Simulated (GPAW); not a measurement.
# Settings that the conductance of a Zr chain with one Au atom in line needs

Wanted: a convergence study of zero-bias transport through a Zr chain with one Au atom in line, with run times.

Main program and level: GPAW 26.7.0; GPAW LCAO, PAW setups; Landauer transmission from Green's functions with principal layers (ASE), zero bias.

## (1) Starting point

The cell holds 13 atoms: 12 Zr and 1 Au. Its edges and angles: a = 9.000 Å, b = 9.000 Å, c = 33.582 Å, α = 90.0°, β = 90.0°, γ = 90.0°. Regions: left lead, 6 atoms (6 Zr); channel, 1 atom (1 Au); right lead, 6 atoms (6 Zr). Vacuum lies along a and b. The structure is stacked along c, and the current runs across the ab planes.

## (2) Base settings

All settings start at ordinary values; they are then varied in turn, with meshes following the cell where its length changes.

run.py reads:

```python
import json
import numpy as np
from ase import Atoms
from ase.transport.calculators import TransportCalculator
from gpaw import GPAW, FermiDirac
from gpaw.lcao.tools import get_lcao_hamiltonian
from scipy.linalg import eigh

# The junction with lead layers at both ends, along the third cell vector
device = Atoms(
    ['Zr', 'Zr', 'Zr', 'Zr', 'Zr', 'Zr', 'Au', 'Zr', 'Zr', 'Zr', 'Zr', 'Zr', 'Zr'],
    positions=[
        [4.50000, 4.50000, 1.30000],
        [4.50000, 4.50000, 3.90000],
        [4.50000, 4.50000, 6.50000],
        [4.50000, 4.50000, 9.10000],
        [4.50000, 4.50000, 11.70000],
        [4.50000, 4.50000, 14.30000],
        [4.50000, 4.50000, 16.79110],
        [4.50000, 4.50000, 19.28220],
        [4.50000, 4.50000, 21.88220],
        [4.50000, 4.50000, 24.48220],
        [4.50000, 4.50000, 27.08220],
        [4.50000, 4.50000, 29.68220],
        [4.50000, 4.50000, 32.28220]],
    cell=[[9.0, 0.0, 0.0], [0.0, 9.0, 0.0], [0.0, 0.0, 33.5822]],
    pbc=True)

# One principal layer of the lead: the first 4 atoms of the device
lead = Atoms(
    ['Zr', 'Zr', 'Zr', 'Zr'],
    positions=[
        [4.50000, 4.50000, 1.30000],
        [4.50000, 4.50000, 3.90000],
        [4.50000, 4.50000, 6.50000],
        [4.50000, 4.50000, 9.10000]],
    cell=[[9.0, 0.0, 0.0], [0.0, 9.0, 0.0], [0.0, 0.0, 10.4]],
    pbc=True)

settings = dict(mode='lcao', basis='szp(dzp)', xc='LDA', h=0.2,
                occupations=FermiDirac(0.1), maxiter=250,
                mixer=dict(beta=0.1, nmaxold=8, weight=100.0),
                convergence=dict(density=0.0001))
energies = np.arange(-2, 2 + 1e-9, 0.05)
eta = 0.0001
n1, n2 = 1, 1
# k and -k transmit alike, so half of the mesh across the current serves
mesh = [(i, j) for i in range(n1) for j in range(n2) if (i, j) <= (-i % n1, -j % n2)]
weights = np.array([1 if (i, j) == (-i % n1, -j % n2) else 2 for i, j in mesh]) / (n1 * n2)

# [... helper functions left out ...]
fermi_lead = ground_state(lead, (1, 1, 11), 'lead.txt')
fermi_device = ground_state(device, (1, 1, 3), 'device.txt')
# [... loop over the mesh left out, but for ...]
        # Shift the lead onto the potential of the device's first layer
        shift = ((H[:, 0, 0] - H0[:, 0, 0]) / S0[0, 0]).real.mean()
# [...]
kT = 8.617333e-5 * 300
bias = [0.1, 0.2, 0.5, 1.0, 1.5, 2.0]
# [... integrals and printing left out ...]
```

On the command line:

```console
$ OMP_NUM_THREADS=1 OPENBLAS_NUM_THREADS=1 python run.py
```

Output:

```text
basis functions: device 201, principal layer 64
Fermi level: lead -1.9246 eV, device -1.9210 eV; lead shifted by 0.0038 eV
largest coupling past the next layer 9.78e-06 eV, largest misfit of the first layer 0.031 eV
  E-E_F (eV)   T (one spin)  [channel counts left out]
    -2.000    5.1631e-01
    -1.950    5.4301e-01
    -1.900    5.6777e-01
    -1.850    5.9065e-01
    -1.800    6.1167e-01
    -1.750    6.3090e-01
    -1.700    6.4833e-01
    -1.650    6.6403e-01
    -1.600    6.7808e-01
    -1.550    6.9055e-01
    -1.500    7.2393e-01
    -1.450    7.7123e-01
    -1.400    8.2101e-01
    -1.350    8.7194e-01
    -1.300    9.2313e-01
    -1.250    9.7435e-01
[...]
1.650    1.0218e+00
     1.700    1.0182e+00
     1.750    1.0144e+00
     1.800    1.0105e+00
     1.850    1.0071e+00
     1.900    1.0037e+00
     1.950    1.0004e+00
     2.000    9.9709e-01
conductance at 300 K: 2.0906 G0 a cell; thermopower -1.173 uV/K
current from the zero-bias T(E) at 0.1 V: 16.213 uA
current from the zero-bias T(E) at 0.2 V: 32.501 uA
current from the zero-bias T(E) at 0.5 V: 81.58 uA
current from the zero-bias T(E) at 1.0 V: 160.64 uA
current from the zero-bias T(E) at 1.5 V: 233.56 uA
current from the zero-bias T(E) at 2.0 V: 298.35 uA
```

The job ended after 77 s (1 thread of Arm Neoverse V2, shared host; peak memory 1.2 GiB).

This step gave:

* conductance: 2.091 G₀
* largest coupling past the next principal layer: 9.78e-6 eV
* largest misfit of the first principal layer: 0.03059 eV
* shift that aligns the lead: 0.003819 eV
* basis functions of the junction: 201
* basis functions of a principal layer: 64
* transmission at the Fermi level (one spin): 2.084

One spin. Transmission, zone mean against energy, zero at the Fermi level:

```csv
energy (eV),"transmission, zone mean"
-2.00,0.516
-1.90,0.568
-1.80,0.612
-1.70,0.648
-1.55,0.691
-1.45,0.771
-1.35,0.872
-1.25,0.974
-1.15,1.08
-1.05,1.29
-0.90,1.49
-0.80,1.62
-0.70,1.73
-0.60,1.83
-0.50,1.91
-0.40,1.97
-0.25,2.03
-0.15,2.06
-0.05,2.08
0.00,2.08
0.05,2.10
0.15,2.18
0.20,2.19
0.25,2.17
0.40,2.10
0.50,2.03
0.60,1.98
0.70,1.93
0.80,1.88
0.90,1.82
1.05,1.66
1.15,1.05
1.25,1.05
1.35,1.04
1.45,1.03
1.55,1.03
1.70,1.02
1.80,1.01
1.90,1.00
2.00,0.997
```

Not self-consistent under bias; the bias window is split evenly. Current through one cell, from the zero-bias transmission against bias:

```csv
bias (V),"current through one cell, from the zero-bias transmission (μA)"
0.100,16.2
0.200,32.5
0.500,81.6
1.000,161
1.500,234
2.000,298
```

Couplings past the next layer reach 9.8e-6 eV, small enough to drop; the matrix elements of the cell's first layer differ from the bulk lead's by up to 0.031 eV. That layer keeps its own values in the calculation, and only beyond it is the lead taken as perfect. The Fermi levels of lead and junction count from different zeros of potential, one for each periodic cell; with both set to zero, the small remaining shift is what aligns them. Without spin-orbit coupling, which is large for these atoms, channel counts and T are those of the scalar-relativistic bands. By hand: G = 2.091 × 77.48 μS = 162 μS, a resistance of 6.17 kΩ; at 0.1 V a linear junction would pass 16.2 μA, and the integral over the bias window gives 16.2 μA.

## (3) K-points along the junction cell: kz = 1

The junction cell repeats along the current in the SCF; more points there keep its states from feeling the period.

Edit run.py of step 2 so:

```diff
@@ -52,3 +52,3 @@
 fermi_lead = ground_state(lead, (1, 1, 11), 'lead.txt')
-fermi_device = ground_state(device, (1, 1, 3), 'device.txt')
+fermi_device = ground_state(device, (1, 1, 1), 'device.txt')
 # [... loop over the mesh left out, but for ...]
```

Output:

```text
basis functions: device 201, principal layer 64
Fermi level: lead -1.9246 eV, device -1.8839 eV; lead shifted by 0.0055 eV
largest coupling past the next layer 9.78e-06 eV, largest misfit of the first layer 0.050 eV
  E-E_F (eV)   T (one spin)  [channel counts left out]
    -2.000    5.3734e-01
    -1.950    5.6632e-01
    -1.900    5.9084e-01
    -1.850    6.1100e-01
    -1.800    6.2722e-01
    -1.750    6.4018e-01
    -1.700    6.5060e-01
    -1.650    6.5936e-01
    -1.600    6.6722e-01
    -1.550    6.7490e-01
    -1.500    7.3876e-01
    -1.450    7.6637e-01
    -1.400    8.0437e-01
    -1.350    8.5543e-01
    -1.300    9.1829e-01
    -1.250    9.8910e-01
[...]
1.650    1.0255e+00
     1.700    1.0222e+00
     1.750    1.0177e+00
     1.800    1.0126e+00
     1.850    1.0068e+00
     1.900    1.0002e+00
     1.950    9.9320e-01
     2.000    9.8692e-01
conductance at 300 K: 2.1159 G0 a cell; thermopower -2.162 uV/K
current from the zero-bias T(E) at 0.1 V: 16.415 uA
current from the zero-bias T(E) at 0.2 V: 32.881 uA
current from the zero-bias T(E) at 0.5 V: 82.351 uA
current from the zero-bias T(E) at 1.0 V: 162.09 uA
current from the zero-bias T(E) at 1.5 V: 235.05 uA
current from the zero-bias T(E) at 2.0 V: 298.94 uA
```

Elapsed: 58 s, on 1 thread; peak memory 1.2 GiB.

This step gave:

| Item | Value |
| --- | --- |
| conductance | 2.116 G₀ |
| largest misfit of the first principal layer | 0.05044 eV |
| shift that aligns the lead | 0.005454 eV |
| transmission at the Fermi level (one spin) | 2.089 |

One spin. Transmission, zone mean against energy, zero at the Fermi level:

```csv
energy (eV),"transmission, zone mean"
-2.00,0.537
-1.85,0.611
-1.70,0.651
-1.60,0.667
-1.45,0.766
-1.30,0.918
-1.15,1.14
-1.05,1.44
-0.90,1.46
-0.75,1.64
-0.60,1.83
-0.50,1.93
-0.35,2.03
-0.20,2.07
-0.05,2.09
0.00,2.09
0.05,2.19
0.20,2.20
0.35,2.13
0.50,2.05
0.60,1.99
0.75,1.90
0.90,1.77
1.05,1.72
1.15,1.05
1.30,1.04
1.45,1.03
1.60,1.03
1.70,1.02
1.85,1.01
2.00,0.987
```

Not self-consistent under bias; the bias window is split evenly. The current through one cell, from the zero-bias transmission by bias:

```csv
bias (V),"current through one cell, from the zero-bias transmission (μA)"
0.100,16.4
0.200,32.9
0.500,82.4
1.000,162
1.500,235
2.000,299
```

The conductance, 2.12 G₀, lies 1.2 % above that of the base run.

## (4) Varying the k-points along the junction cell: kz = 2

Edit run.py of step 3 so:

```diff
@@ -52,3 +52,3 @@
 fermi_lead = ground_state(lead, (1, 1, 11), 'lead.txt')
-fermi_device = ground_state(device, (1, 1, 1), 'device.txt')
+fermi_device = ground_state(device, (1, 1, 2), 'device.txt')
 # [... loop over the mesh left out, but for ...]
```

Output:

```text
basis functions: device 201, principal layer 64
Fermi level: lead -1.9246 eV, device -1.9198 eV; lead shifted by -0.0032 eV
largest coupling past the next layer 9.78e-06 eV, largest misfit of the first layer 0.033 eV
  E-E_F (eV)   T (one spin)  [channel counts left out]
    -2.000    5.2224e-01
    -1.950    5.4857e-01
    -1.900    5.7293e-01
    -1.850    5.9541e-01
    -1.800    6.1608e-01
    -1.750    6.3503e-01
    -1.700    6.5227e-01
    -1.650    6.6787e-01
    -1.600    6.8190e-01
    -1.550    6.9441e-01
    -1.500    7.3138e-01
    -1.450    7.7953e-01
    -1.400    8.3090e-01
    -1.350    8.8318e-01
    -1.300    9.3506e-01
    -1.250    9.8628e-01
[...]
1.650    1.0217e+00
     1.700    1.0181e+00
     1.750    1.0145e+00
     1.800    1.0105e+00
     1.850    1.0072e+00
     1.900    1.0039e+00
     1.950    1.0006e+00
     2.000    9.9739e-01
conductance at 300 K: 2.0892 G0 a cell; thermopower -1.254 uV/K
current from the zero-bias T(E) at 0.1 V: 16.204 uA
current from the zero-bias T(E) at 0.2 V: 32.492 uA
current from the zero-bias T(E) at 0.5 V: 81.576 uA
current from the zero-bias T(E) at 1.0 V: 160.68 uA
current from the zero-bias T(E) at 1.5 V: 233.77 uA
current from the zero-bias T(E) at 2.0 V: 298.81 uA
```

Wall time 77 s (1 thread); peak memory 1.2 GiB.

This step gave:

* conductance: 2.089 G₀
* largest misfit of the first principal layer: 0.03297 eV
* shift that aligns the lead: -0.003196 eV
* transmission at the Fermi level (one spin): 2.083

One spin. The transmission, zone mean by energy, zero at the Fermi level:

```csv
energy (eV),"transmission, zone mean"
-2.000,0.522
-1.800,0.616
-1.600,0.682
-1.400,0.831
-1.200,1.04
-1.000,1.36
-0.800,1.63
-0.600,1.84
-0.400,1.97
-0.200,2.04
0.000,2.08
0.150,2.19
0.200,2.19
0.400,2.09
0.600,1.97
0.800,1.88
1.000,1.74
1.200,1.05
1.400,1.04
1.600,1.03
1.800,1.01
2.000,0.997
```

Not self-consistent under bias; the bias window is split evenly. The current through one cell, from the zero-bias transmission by bias:

```csv
bias (V),"current through one cell, from the zero-bias transmission (μA)"
0.100,16.2
0.200,32.5
0.500,81.6
1.000,161
1.500,234
2.000,299
```

The conductance equals that of the base run to 0.2 %.

## (5) K-points along the junction cell: kz = 6

Edit run.py of step 4 so:

```diff
@@ -52,3 +52,3 @@
 fermi_lead = ground_state(lead, (1, 1, 11), 'lead.txt')
-fermi_device = ground_state(device, (1, 1, 2), 'device.txt')
+fermi_device = ground_state(device, (1, 1, 6), 'device.txt')
 # [... loop over the mesh left out, but for ...]
```

Output:

```text
basis functions: device 201, principal layer 64
Fermi level: lead -1.9246 eV, device -1.9214 eV; lead shifted by 0.0025 eV
largest coupling past the next layer 9.78e-06 eV, largest misfit of the first layer 0.030 eV
  E-E_F (eV)   T (one spin)  [channel counts left out]
    -2.000    5.1783e-01
    -1.950    5.4452e-01
    -1.900    5.6925e-01
[...]
1.950    1.0005e+00
     2.000    9.9720e-01
conductance at 300 K: 2.0904 G0 a cell; thermopower -1.189 uV/K
current from the zero-bias T(E) at 0.1 V: 16.212 uA
current from the zero-bias T(E) at 0.2 V: 32.501 uA
current from the zero-bias T(E) at 0.5 V: 81.588 uA
current from the zero-bias T(E) at 1.0 V: 160.65 uA
current from the zero-bias T(E) at 1.5 V: 233.59 uA
current from the zero-bias T(E) at 2.0 V: 298.46 uA
```

Wall time 96 s (1 thread); peak memory 1.2 GiB.

The conductance equals that of the base run to 0.2 %.

## (6) Convergence in the k-points along the junction cell

The runs and the base run on one axis.

This step: convergence of the conductance (GPAW 26.7.0).

The conductance by k-points along the junction cell:

```csv
k-points along the junction cell,conductance (G₀)
1.00,2.12
2.00,2.09
3.00,2.09
6.00,2.09
```

## (7) Grid spacing: h = 0.3

The real-space grid carries density and potential; a coarse one breaks translation symmetry along the lead and scatters electrons that should pass.

This step: GPAW LCAO, PAW setups; Landauer transmission from Green's functions with principal layers (ASE), zero bias (GPAW 26.7.0).

Edit run.py of step 5 so:

```diff
@@ -39,3 +39,3 @@
 
-settings = dict(mode='lcao', basis='szp(dzp)', xc='LDA', h=0.2,
+settings = dict(mode='lcao', basis='szp(dzp)', xc='LDA', h=0.3,
                 occupations=FermiDirac(0.1), maxiter=250,
@@ -52,3 +52,3 @@
 fermi_lead = ground_state(lead, (1, 1, 11), 'lead.txt')
-fermi_device = ground_state(device, (1, 1, 6), 'device.txt')
+fermi_device = ground_state(device, (1, 1, 3), 'device.txt')
 # [... loop over the mesh left out, but for ...]
```

Output:

```text
basis functions: device 201, principal layer 64
Fermi level: lead -1.9202 eV, device -1.9168 eV; lead shifted by 0.0017 eV
largest coupling past the next layer 9.77e-06 eV, largest misfit of the first layer 0.028 eV
  E-E_F (eV)   T (one spin)  [channel counts left out]
    -2.000    5.2279e-01
    -1.950    5.4891e-01
    -1.900    5.7312e-01
    -1.850    5.9547e-01
    -1.800    6.1600e-01
    -1.750    6.3478e-01
    -1.700    6.5180e-01
    -1.650    6.6715e-01
    -1.600    6.8089e-01
    -1.550    6.9314e-01
    -1.500    7.2452e-01
    -1.450    7.7097e-01
    -1.400    8.2143e-01
    -1.350    8.7292e-01
    -1.300    9.2401e-01
    -1.250    9.7459e-01
[...]
1.650    1.0212e+00
     1.700    1.0176e+00
     1.750    1.0139e+00
     1.800    1.0100e+00
     1.850    1.0066e+00
     1.900    1.0032e+00
     1.950    9.9989e-01
     2.000    9.9666e-01
conductance at 300 K: 2.087 G0 a cell; thermopower -1.081 uV/K
current from the zero-bias T(E) at 0.1 V: 16.184 uA
current from the zero-bias T(E) at 0.2 V: 32.442 uA
current from the zero-bias T(E) at 0.5 V: 81.443 uA
current from the zero-bias T(E) at 1.0 V: 160.4 uA
current from the zero-bias T(E) at 1.5 V: 233.22 uA
current from the zero-bias T(E) at 2.0 V: 297.85 uA
```

The job ended after 30 s (1 thread; peak memory 0.46 GiB).

Numbers from this step:

* conductance: 2.087 G₀
* largest coupling past the next principal layer: 9.77e-6 eV
* largest misfit of the first principal layer: 0.02826 eV
* shift that aligns the lead: 0.001750 eV
* transmission at the Fermi level (one spin): 2.082

One spin. Transmission, zone mean against energy, zero at the Fermi level:

```csv
energy (eV),"transmission, zone mean"
-2.00,0.523
-1.90,0.573
-1.80,0.616
-1.70,0.652
-1.55,0.693
-1.45,0.771
-1.35,0.873
-1.25,0.975
-1.15,1.08
-1.05,1.28
-0.90,1.49
-0.80,1.62
-0.70,1.73
-0.60,1.83
-0.50,1.90
-0.40,1.96
-0.25,2.03
-0.15,2.06
-0.05,2.08
0.00,2.08
0.05,2.09
0.15,2.18
0.20,2.18
0.25,2.17
0.40,2.09
0.50,2.03
0.60,1.98
0.70,1.92
0.80,1.87
0.90,1.82
1.05,1.63
1.15,1.05
1.25,1.05
1.35,1.04
1.45,1.03
1.55,1.03
1.70,1.02
1.80,1.01
1.90,1.00
2.00,0.997
```

Not self-consistent under bias; the bias window is split evenly. Table of current through one cell, from the zero-bias transmission by bias:

```csv
bias (V),"current through one cell, from the zero-bias transmission (μA)"
0.100,16.2
0.200,32.4
0.500,81.4
1.000,160
1.500,233
2.000,298
```

The conductance equals that of the base run to 0.2 %.

## (8) Grid spacing: h = 0.26

Edit run.py of step 7 so:

```diff
@@ -39,3 +39,3 @@
 
-settings = dict(mode='lcao', basis='szp(dzp)', xc='LDA', h=0.3,
+settings = dict(mode='lcao', basis='szp(dzp)', xc='LDA', h=0.26,
                 occupations=FermiDirac(0.1), maxiter=250,
```

Output:

```text
basis functions: device 201, principal layer 64
Fermi level: lead -1.9236 eV, device -1.9199 eV; lead shifted by 0.0026 eV
largest coupling past the next layer 9.79e-06 eV, largest misfit of the first layer 0.029 eV
  E-E_F (eV)   T (one spin)  [channel counts left out]
    -2.000    5.1868e-01
    -1.950    5.4528e-01
    -1.900    5.6991e-01
    -1.850    5.9264e-01
    -1.800    6.1351e-01
    -1.750    6.3258e-01
    -1.700    6.4985e-01
    -1.650    6.6541e-01
    -1.600    6.7931e-01
    -1.550    6.9167e-01
    -1.500    7.2395e-01
    -1.450    7.7042e-01
    -1.400    8.2030e-01
    -1.350    8.7162e-01
    -1.300    9.2315e-01
    -1.250    9.7455e-01
[...]
1.650    1.0217e+00
     1.700    1.0181e+00
     1.750    1.0143e+00
     1.800    1.0104e+00
     1.850    1.0070e+00
     1.900    1.0036e+00
     1.950    1.0003e+00
     2.000    9.9698e-01
conductance at 300 K: 2.0895 G0 a cell; thermopower -1.147 uV/K
current from the zero-bias T(E) at 0.1 V: 16.204 uA
current from the zero-bias T(E) at 0.2 V: 32.483 uA
current from the zero-bias T(E) at 0.5 V: 81.545 uA
current from the zero-bias T(E) at 1.0 V: 160.57 uA
current from the zero-bias T(E) at 1.5 V: 233.46 uA
current from the zero-bias T(E) at 2.0 V: 298.21 uA
```

Wall time 45 s (1 thread); peak memory 0.72 GiB.

This step gave:

| Property | Result |
| --- | --- |
| conductance | 2.090 G₀ |
| largest coupling past the next principal layer | 9.79e-6 eV |
| largest misfit of the first principal layer | 0.02876 eV |
| shift that aligns the lead | 0.002639 eV |
| transmission at the Fermi level (one spin) | 2.084 |

One spin. Transmission, zone mean against energy, zero at the Fermi level:

energy (eV), transmission, zone mean and a bar from the least value:
```
   -2.000       0.52 
   -1.800       0.61 ##
   -1.600       0.68 ###
   -1.400       0.82 #####
   -1.200       1.03 #########
   -1.000       1.35 ###############
   -0.800       1.62 ####################
   -0.600       1.83 ########################
   -0.400       1.97 ##########################
   -0.200       2.05 ###########################
    0.000       2.08 ############################
    0.200       2.19 ##############################
    0.400       2.09 ############################
    0.600       1.98 ##########################
    0.800       1.88 ########################
    1.000       1.73 ######################
    1.200       1.05 ##########
    1.400       1.04 #########
    1.600       1.03 #########
    1.800       1.01 #########
    2.000       1.00 #########
```

Not self-consistent under bias; the bias window is split evenly. The current through one cell, from the zero-bias transmission by bias:

```csv
bias (V),"current through one cell, from the zero-bias transmission (μA)"
0.100,16.2
0.200,32.5
0.500,81.5
1.000,161
1.500,233
2.000,298
```

The conductance equals that of the base run to 0.2 %.

(Part 1 of 3 ends here.)

[Logs are printed without paths, hosts, clocks, repeated set-up lines and the standing remarks that a program may print on its own settings, such as how far it seeks lower states.]

[Hosts, paths, dates, database ids (printed as entryN), source tags and the programs' standing remarks are cut or masked in the printed files.]
